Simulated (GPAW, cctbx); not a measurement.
# AgB2: what bonding does to one electron reflection, worked out

AgB2, P6/mmm (no. 191), a = 3.0191 Å, b = 3.0191 Å, c = 4.0690 Å, α = 90.00°, β = 90.00°, γ = 120.00°.

| atom | mult. | x | y | z |
| --- | --- | --- | --- | --- |
| Ag1 | 1 | 0 | 0 | 0 |
| B1 | 2 | 1/3 | 2/3 | 1/2 |

The structure was built from the AlB2 structure type, with a starting volume within about 10 % of a database entry's, and then relaxed; it need not be the stable form.

A DFT run (GPAW, PBE, 550 eV, 9×9×6 k-points (along the axes of the calculation cell), Fermi–Dirac width 0.1 eV) gives the static X-ray structure factor of 001 as 34.698 e for the conventional cell; superposed free atoms give 35.289 e. **Problem.** Find the Fourier component V of the crystal potential and the two-beam extinction distance at 120 kV in both cases.

### 1. Geometry

The cell volume is Ω = 32.12 Å³ and d(001) = 4.0690 Å, so g = 1/d = 0.2458 Å⁻¹.

### 2. The nuclei

Electrons feel nuclei as well as electrons, so the nuclear charges are summed with the same phases.

Phase sums Σ exp(2πi h·x), turned so that the total is real and positive: Ag +1.000, B -2.000. Then F_Z = 47 × (+1.000) + 5 × (-2.000) = 37.00 e. The electron term has the same sign for this reflection.

### 3. Mott–Bethe

Poisson's equation, term by term, gives V = (e/4πε₀)(F_Z − F)/(πΩg²), with e/4πε₀ = 14.3996 V Å.

The prefactor is 14.3996 × 4.0690²/(π × 32.12) = 2.36267 V per electron. Free atoms: (37.00 − 35.289) × 2.36267 = 4.043 V. Crystal: (37.00 − 34.698) × 2.36267 = 5.439 V. F changes by -1.67 % and V by +34.5 %: the same 0.59 e is measured against F_Z − F = 1.7 e in place of F = 35.3 e.

### 4. Extinction distance

In the two-beam case ξ = 1/(λU) with U = 2γm₀eV/h², that is ξ = 150.41 V Å²/(γλV).

At 120 kV, λ = 0.03349 Å and γ = 1.2348. Free atoms: ξ = 900 Å. Crystal: ξ = 669 Å. The thickness fringes go as sin²(πt/ξ), so the two patterns slip by a quarter of a period when t|1/ξ₁ − 1/ξ₀| = 1/4, at t ≈ 65 nm. Thermal motion, absorption and many-beam coupling, left out here, change a real pattern.

### 5. Answer

V(001) is 5.44 V against 4.04 V, and ξ is 669 against 900 Å. Limits: static atoms, two beams.

What the underlying runs cost (AgB2), all on 1 thread of Intel Xeon at 2.80GHz (Skylake/Cascade Lake), shared host:

| program | run | level | atoms | k-mesh | cutoff | wall time |
| --- | --- | --- | --- | --- | --- | --- |
| GPAW | relaxation | PBE | 3 | 7×7×6 | 670 eV | 2.6 min |
| GPAW | SCF and density | PBE | 3 | 9×9×6 | 550 eV | 41 s |
| cctbx | structure factors | – | – | – | – | 1 s |

Each time is that of one step. Some steps read the files of earlier runs, which need not all be listed here.
